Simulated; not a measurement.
# Simulated STM of Cu(110)-(1x2)-F, hollow site, part 3 of 3

Wanted: filled- and empty-state images of Cu(110)-(1x2)-F, hollow site.

Plane-wave DFT, PBE, built-in PAW (the session's first sound run).

So far. Step 2 (Relaxation): The work function of the upper face is 5.15 eV. Step 3 (Images and spectra): Over the biases and setpoints the corrugation runs from 0.033 to 0.67 Å.

### 4. Varying the input

Level of this step: plane-wave DFT, PBE, built-in PAW; Tersoff-Hamann images.

A run with a changed input: it repeats the earlier run that gave the images with kpoints.mp_grid.grid from [8, 24, 1] to [2, 6, 1]; its output block differs too.

The input, input.yaml:

```yaml
crystal:
  lattice:
    - [7.22, 0.0, 0.0]
    - [0.0, 2.5526554801, 0.0]
    - [0.0, 0.0, 22.6053109602]
  atoms:
    - { symbol: Cu, position: [0.0, 0.0, 0.3760178312] }
    - { symbol: Cu, position: [0.5, 0.0, 0.3760178312] }
    - { symbol: Cu, position: [0.25, 0.5, 0.4324792416] }
    - { symbol: Cu, position: [0.75, 0.5, 0.4324792416] }
    - { symbol: Cu, position: [-0.00958761, 0.0, 0.4908584267] }
    - { symbol: Cu, position: [0.50958761, 0.0, 0.4908584267] }
    - { symbol: Cu, position: [0.25, 0.5, 0.5399077957] }
    - { symbol: Cu, position: [0.75, 0.5, 0.5545893432] }
    - { symbol: Cu, position: [0.0121592149, 0.0, 0.6034426743] }
    - { symbol: Cu, position: [0.4878407851, 0.0, 0.6034426743] }
    - { symbol: F, position: [0.25, 0.5, 0.64076094] }
kpoints:
  mp_grid: { grid: [2, 6, 1] }
hamiltonian:
  xc: pbe
scf:
  occupations: { method: fermi_dirac, width: 0.05 }
  convergence: { dr2_threshold: 1.0e-09 }
  n_extra_bands: 23
efield:
  axis: 3
  dipole_correction: true
  ramp_position: 0.97
  ramp_width: 0.06
output:
  band_densities: [{ e_range: [-0.5, 0] }, { e_range: [0, 0.5] }]
  write_potential: true
  write_density: true
  volumetric_format: npy
basis:
  ecutwfc: "600 eV"
```

Run with:

```console
> dft run input.yaml --threads 4 --pin off --max-ram 6144MiB --backend cpu --events-out ev --progress --plain --runs-dir out
```

Numbers of over 12 decimals in the logs are rounded to 6 here.

The program printed:

```text
[...]
Crystal: 11 atoms, lattice volume = 416.620 Å³
Basis set: ecut = 600 eV, 13893 PW (Γ)
Bands: 122, of which v1, the nominal top of the filled ones, is band 99 counted from 1 (98 counted from 0)
Symmetry: 4 space group operations
[...]
k-points: 8 of 12
[...]
SCF iter   1: F=—  HF=-67056.211800 eV  |F-HF|=—  |Δ(HF+E_count)|=         —  Δρ=3.84e-3  dr2=2.22e-1  ethr=1.77e-3  p=-0.070 e·Å  D=-3.04e-2 V/Å  ΔV_dip=0.69 eV  dr2_dipole=2.94e-2  V_vac-E_F(+/−)=4.92/4.23 eV  ⟨swp⟩=7.4  Hψ=4156  notcnv=0  defer=65
[...]
SCF iter  14: F=-67056.206789 eV  HF=-67056.206789 eV  |F-HF|=1.43e-9  |Δ(HF+E_count)|=   1.25e-9  Δρ=2.05e-7  dr2=1.68e-10  ethr=1.00e-12  p=-0.082 e·Å  D=-3.58e-2 V/Å  ΔV_dip=0.81 eV  dr2_dipole=1.90e-12  V_vac-E_F(+/−)=5.17/4.36 eV  ⟨swp⟩=18.1  Hψ=4385  notcnv=0
SCF 1 converged in 14 iterations: F = -67056.206789 eV  dr2 = 1.68e-10
[...]
SCF converged after 14 iterations
Free energy (F): -67056.206789 eV
[...]
Internal energy: -67056.174066 eV  (E = F + TS)
E sigma→0 (E₀):  -67056.190427 eV
Entropy (-TS):   -0.032723 eV (-2.975 meV/atom)
Fermi energy:    1.587377 eV
Dipole field:    D = -0.035812 V/Å  (p = -0.082453 e·Å, saw-weighted, corrected)
Work function:   Φ+ = 5.1694 eV   Φ− = 4.3598 eV
[...]
--- Band table (eV; the first three rows and the last of 8) ---
  k-point 0: bands = [... 95 lower, 0.1397, 0.1928, 0.2627, 0.3721, 0.4345, 0.7722, 2.1311, 2.7530, ... 19 higher]
  k-point 1: bands = [... 95 lower, 0.1997, 0.4258, 0.4262, 0.8381, 1.1023, 1.8103, 2.8822, 3.3556, ... 19 higher]
  k-point 2: bands = [... 95 lower, 0.2344, 1.0583, 1.1391, 2.0086, 2.5170, 3.3530, 4.5964, 4.8299, ... 19 higher]
  k-point 7: bands = [... 95 lower, 1.7858, 1.8065, 1.8223, 3.0655, 3.5031, 3.5297, 3.5433, 5.0672, ... 19 higher]
--- Band densities, each state counted as filled ---
  window                                       electrons  max residual (eV)  cut levels
  e_range: [-0.5, 0]                            2.000000             1.1e-6           0
  e_range: [0, 0.5]                             1.666667             1.9e-5           0
```

Elapsed: 25 s, on 4 threads of Arm Neoverse V2, shared host; peak memory 2.1 GiB.

| quantity | this run | earlier run | difference |
| --- | --- | --- | --- |
| work function, upper face (eV) | 5.169 | 5.145 | 0.024 |
| work function, lower face (eV) | 4.360 | 4.396 | -0.037 |
| dipole along the normal (e·Å) | -0.08245 | -0.07628 | -0.0062 |
| decay constant at -0.5 V (Å⁻¹) | 1.291 | 1.292 | -1.0e-3 |
| corrugation at -0.5 V, setpoint from 3 Å (Å) | 0.1290 | 0.1321 | -0.0031 |
| decay constant at +0.5 V (Å⁻¹) | 1.312 | 1.298 | 0.014 |
| corrugation at +0.5 V, setpoint from 3 Å (Å) | 0.2800 | 0.07722 | 0.20 |

What moves beyond 0.01 in its unit (for the dipole 0.5 % and 5e-5 e·Å, for corrugations under 0.1 Å a tenth of their size): corrugation at +0.5 V, setpoint from 3 Å (+0.203 Å), dipole along the normal (-0.00617 e·Å), work function, lower face (-0.0366 eV), work function, upper face (+0.024 eV) and decay constant at +0.5 V (+0.0136 Å⁻¹).

The change shows in the results, which are not taken further.

### 5. The same run with other settings

Another changed input: it repeats the earlier run that gave the images with scf.n_extra_bands from 23 to 2, scf.eigensolver.kind to davidson and basis.precision to f64; its output block differs too.

Edit input.yaml of step 4 so:

```diff
@@ -18,3 +18,3 @@
 kpoints:
-  mp_grid: { grid: [2, 6, 1] }
+  mp_grid: { grid: [8, 24, 1] }
 hamiltonian:
@@ -24,3 +24,4 @@
   convergence: { dr2_threshold: 1.0e-09 }
-  n_extra_bands: 23
+  n_extra_bands: 2
+  eigensolver: { kind: davidson }
 efield:
@@ -37 +38,2 @@
   ecutwfc: "600 eV"
+  precision: f64
```

The program printed:

```text
[...]
Crystal: 11 atoms, lattice volume = 416.620 Å³
Basis set: ecut = 600 eV, 13893 PW (Γ)
Bands: 101, of which v1, the nominal top of the filled ones, is band 99 counted from 1 (98 counted from 0)
Symmetry: 4 space group operations
[...]
k-points: 65 of 192
[...]
SCF iter   1: F=—  HF=-67056.284478 eV  |F-HF|=—  |Δ(HF+E_count)|=         —  Δρ=2.87e-3  dr2=8.93e-2  ethr=1.77e-3  p=-0.070 e·Å  D=-3.04e-2 V/Å  ΔV_dip=0.69 eV  dr2_dipole=3.05e-3  V_vac-E_F(+/−)=4.98/4.29 eV  ⟨swp⟩=12.6  Hψ=30167  notcnv=4
[...]
SCF iter   4: F=—  HF=-67056.291388 eV  |F-HF|=—  |Δ(HF+E_count)|=   9.50e-3  Δρ=7.89e-4  dr2=1.81e-3  ethr=1.06e-6  p=-0.076 e·Å  D=-3.32e-2 V/Å  ΔV_dip=0.75 eV  dr2_dipole=1.79e-6  V_vac-E_F(+/−)=5.14/4.39 eV  ⟨swp⟩=4.4  Hψ=31713  notcnv=0
eigensolver tolerance schedule: the retry pair's looser diagonalisation over-reported the residual by 0.15 of it (diagonalisation noise at 0.16 of the residual, at the tolerance the schedule requests for it); recorded, not acted on — ethr = c·dr2/N_el stays at c = 1.0e-1
SCF iter   5: F=—  HF=-67056.291166 eV  |F-HF|=—  |Δ(HF+E_count)|=   2.22e-4  Δρ=3.79e-4  dr2=3.29e-4  ethr=9.19e-7  p=-0.077 e·Å  D=-3.33e-2 V/Å  ΔV_dip=0.75 eV  dr2_dipole=5.41e-7  V_vac-E_F(+/−)=5.15/4.39 eV  ⟨swp⟩=4.6  Hψ=18186  notcnv=0
[...]
SCF iter  13: F=-67056.291105 eV  HF=-67056.291105 eV  |F-HF|=4.07e-10  |Δ(HF+E_count)|=   3.11e-9  Δρ=3.14e-7  dr2=4.53e-10  ethr=5.30e-12 (applied; sched 2.08e-12)  p=-0.076 e·Å  D=-3.31e-2 V/Å  ΔV_dip=0.75 eV  dr2_dipole=1.06e-11  V_vac-E_F(+/−)=5.15/4.40 eV  ⟨swp⟩=3.8  Hψ=13287  notcnv=0
SCF 1 converged in 13 iterations: F = -67056.291105 eV  dr2 = 4.53e-10
[...]
NSCF: frozen V_eff on 65 k-points
efield: sawtooth ramp at fractional position 0.9700 (kept from the solve that this one continues, or follows in the run), width 0.0600; the density the first Hamiltonian is built on has a dipole p = -0.076 e·Å; the dipole correction subtracts the counter field D = -3.31e-2 V/Å, which shifts the + side's vacuum level by +0.75 eV against the − side's; the planar-averaged density in the ramp window peaks in size at 2.3e-6 e/Å³
[...]
SCF converged after 13 iterations
Free energy (F): -67056.291105 eV
[...]
Internal energy: -67056.267286 eV  (E = F + TS)
E sigma→0 (E₀):  -67056.279195 eV
Entropy (-TS):   -0.023819 eV (-2.165 meV/atom)
Fermi energy:    1.566321 eV
Dipole field:    D = -0.033130 V/Å  (p = -0.076277 e·Å, saw-weighted, corrected)
Work function:   Φ+ = 5.1453 eV   Φ− = 4.3964 eV
[...]
--- Band table (eV; the first three rows and the last of 65) ---
  k-point 0: bands = [... 95 lower, 0.1745, 0.2146, 0.2633, 0.3634, 0.4578, 0.8129]
  k-point 1: bands = [... 95 lower, 0.1673, 0.2434, 0.3329, 0.3768, 0.4943, 0.9352]
  k-point 2: bands = [... 95 lower, 0.2223, 0.2681, 0.2772, 0.5776, 0.5988, 1.2017]
  k-point 64: bands = [... 95 lower, 1.8306, 1.8491, 1.8680, 3.0993, 3.5394, 3.5675]
--- Band densities, each state counted as filled ---
  window                                       electrons  max residual (eV)  cut levels
  e_range: [-0.5, 0]                            1.531250             5.7e-6           0
  e_range: [0, 0.5]                             1.427083             5.3e-6           0
```

Run time: 11 min. Hardware: 4 threads; peak memory 4.6 GiB; 44 min of CPU time.

Tip height over the top atom over a1 and a2. Constant current at the density 5.099e-06 e/Å^3, sample bias -0.5 V.

Values in Å, 12 rows by 16 columns, each cell a mean:
```
3.02 3.01 3.01 3.01 3.01 3.01 3.01 3.02 3.01 3.00 2.97 2.95 2.94 2.96 2.99 3.01
3.02 3.02 3.02 3.02 3.02 3.02 3.02 3.02 3.01 3.00 2.97 2.94 2.94 2.95 2.98 3.01
3.02 3.02 3.02 3.03 3.03 3.03 3.02 3.02 3.01 2.99 2.97 2.94 2.93 2.95 2.98 3.00
3.02 3.02 3.03 3.04 3.04 3.04 3.03 3.02 3.01 2.99 2.96 2.94 2.93 2.95 2.98 3.00
3.02 3.03 3.04 3.05 3.05 3.04 3.03 3.02 3.01 2.99 2.96 2.94 2.93 2.95 2.98 3.00
3.02 3.03 3.04 3.05 3.05 3.05 3.04 3.02 3.01 2.99 2.96 2.93 2.93 2.94 2.97 3.00
3.02 3.03 3.04 3.05 3.05 3.05 3.03 3.02 3.01 2.99 2.96 2.93 2.93 2.95 2.98 3.00
3.02 3.03 3.04 3.04 3.05 3.04 3.03 3.02 3.01 2.99 2.96 2.94 2.93 2.95 2.98 3.00
3.02 3.02 3.03 3.03 3.03 3.03 3.03 3.02 3.01 2.99 2.97 2.94 2.93 2.95 2.98 3.00
3.02 3.02 3.02 3.02 3.02 3.02 3.02 3.02 3.01 3.00 2.97 2.94 2.94 2.95 2.98 3.01
3.02 3.01 3.01 3.01 3.01 3.01 3.01 3.02 3.01 3.00 2.97 2.95 2.94 2.96 2.98 3.01
3.02 3.01 3.01 3.01 3.01 3.01 3.01 3.02 3.01 3.00 2.97 2.95 2.94 2.96 2.99 3.01
```
Columns: a1 from 0 to 0.967; rows upwards: a2 from 0 to 0.958.

Tip height over the top atom over a1 and a2. Constant current at the density 3.711e-06 e/Å^3, sample bias +0.5 V.

Ten even steps from '_' (2.951 Å) to '@' (3.027 Å):
```
@@%%**==--..________..--==**%%@@@@@@%%**==--::::--==**%%@@@@
@@%%**==--::..____..::--==**%%@@@@@@%%**==--....--==**%%@@@@
@@%%**++--::::....::::--++**%%@@@@@@%%**==::....::==**%%@@@@
@@%%##++==----::::----==++##%%@@@@@@%%**==::....::==**%%@@@@
@@%%##**++============++**##%%@@@@@@##**==::....::==**##@@@@
@@%%##****++++++++++++****##%%@@@@@@##++--::....::--++##@@@@
@@@@%%####************####%%@@@@@@%%##++--..____..--++##%%@@
@@@@%%%%################%%%%@@@@@@%%##++--..____..--++##%%@@
@@@@%%%%%%%%%%%%%%%%%%%%%%%%@@@@@@%%##++--..____..--++##%%@@
@@@@@@%%%%%%@@@@@@@@%%%%%%@@@@@@@@%%##++--..____..--++##%%@@
@@@@@@@@@@@@@@@@@@@@@@@@@@@@@@@@@@%%##++--..____..--++##%%@@
@@@@@@@@@@@@@@@@@@@@@@@@@@@@@@@@@@%%##++--..____..--++##%%@@
@@@@@@@@@@@@@@@@@@@@@@@@@@@@@@@@@@%%##++--..____..--++##%%@@
@@@@@@%%%%%%@@@@@@@@%%%%%%@@@@@@@@%%##++--..____..--++##%%@@
@@@@%%%%%%%%%%%%%%%%%%%%%%%%@@@@@@%%##++--..____..--++##%%@@
@@@@%%%%################%%%%@@@@@@%%##++--..____..--++##%%@@
@@@@%%####************####%%@@@@@@%%##++--..____..--++##%%@@
@@%%##****++++++++++++****##%%@@@@@@##++--::....::--++##@@@@
@@%%##**++============++**##%%@@@@@@##**==::....::==**##@@@@
@@%%##++==----::::----==++##%%@@@@@@%%**==::....::==**%%@@@@
@@%%**++--::::....::::--++**%%@@@@@@%%**==::....::==**%%@@@@
@@%%**==--::..____..::--==**%%@@@@@@%%**==--....--==**%%@@@@
@@%%**==--..________..--==**%%@@@@@@%%**==--::::--==**%%@@@@
@@%%**==::..________..::==**%%@@@@@@%%**==--::::--==**%%@@@@
```
Columns: a1 from 0 to 0.967; rows upwards: a2 from 0 to 0.958.

| quantity | this run | earlier run | difference |
| --- | --- | --- | --- |
| work function, upper face (eV) | 5.145 | 5.145 | -4.5e-5 |
| work function, lower face (eV) | 4.396 | 4.396 | -2.0e-5 |
| dipole along the normal (e·Å) | -0.07628 | -0.07628 | 2.5e-6 |
| decay constant at -0.5 V (Å⁻¹) | 1.292 | 1.292 | -7.7e-7 |
| corrugation at -0.5 V, setpoint from 3 Å (Å) | 0.1321 | 0.1321 | 6.5e-7 |
| decay constant at +0.5 V (Å⁻¹) | 1.298 | 1.298 | -3.4e-6 |
| corrugation at +0.5 V, setpoint from 3 Å (Å) | 0.07722 | 0.07722 | 5.9e-7 |

Nothing in the table moves by 0.01 in its unit (for the dipole 0.5 % and 5e-5 e·Å).

### 6. What came out

```yaml
work_function: 5.15 eV
filled_states_sample_bias_minus_0p1_v_setpoint_the_mean_density_at_3_a: corrugation 0.10 Å, highest over F
filled_states_sample_bias_minus_0p1_v_setpoint_the_mean_density_at_4p5_a: corrugation 0.074 Å, highest over F
filled_states_sample_bias_minus_0p5_v_setpoint_the_mean_density_at_3_a: corrugation 0.13 Å, highest over F
filled_states_sample_bias_minus_0p5_v_setpoint_the_mean_density_at_4p5_a: corrugation 0.13 Å, highest over F
filled_states_sample_bias_minus_1_v_setpoint_the_mean_density_at_3_a: corrugation 0.11 Å, highest over Cu
filled_states_sample_bias_minus_1_v_setpoint_the_mean_density_at_4p5_a: corrugation 0.033 Å, highest 0.7 Å off the nearest upper atom (Cu)
empty_states_sample_bias_plus_0p1_v_setpoint_the_mean_density_at_3_a: corrugation 0.18 Å, highest 1.3 Å off the nearest upper atom (F)
empty_states_sample_bias_plus_0p1_v_setpoint_the_mean_density_at_4p5_a: corrugation 0.15 Å, highest over F
empty_states_sample_bias_plus_0p5_v_setpoint_the_mean_density_at_3_a: corrugation 0.077 Å, highest over F
empty_states_sample_bias_plus_0p5_v_setpoint_the_mean_density_at_4p5_a: corrugation 0.068 Å, highest over F
empty_states_sample_bias_plus_1_v_setpoint_the_mean_density_at_3_a: corrugation 0.62 Å, highest 1.3 Å off the nearest upper atom (Cu)
empty_states_sample_bias_plus_1_v_setpoint_the_mean_density_at_4p5_a: corrugation 0.67 Å, highest 1.3 Å off the nearest upper atom (Cu)
```

What this shows: The bright spots lie over F or, by bias and height, over Cu or, by bias and height, over a point to the side of Cu in the filled states and over a site between the upper atoms or, by bias and height, over F in the empty states, with corrugations from 0.033 to 0.67 Å. Between 3 and 5 Å the density falls as exp(−2κz) with κ from 1.19 to 1.30 Å⁻¹, so the current drops by a factor of 11 to 13 per ångström. Windows of 0.1 eV or less hold few states of the mesh, so their images are sensitive to sampling. The Tersoff-Hamann model takes an s-wave tip and leaves out forces between tip and sample. The in-plane cell was held at the value typed in, not relaxed.

[Logs are printed without paths, hosts, clocks, repeated set-up lines and the standing remarks that a program may print on its own settings, such as how far it seeks lower states.]

[Hosts, paths, dates, database ids (printed as entryN), source tags and the programs' standing remarks are cut or masked in the printed files.]
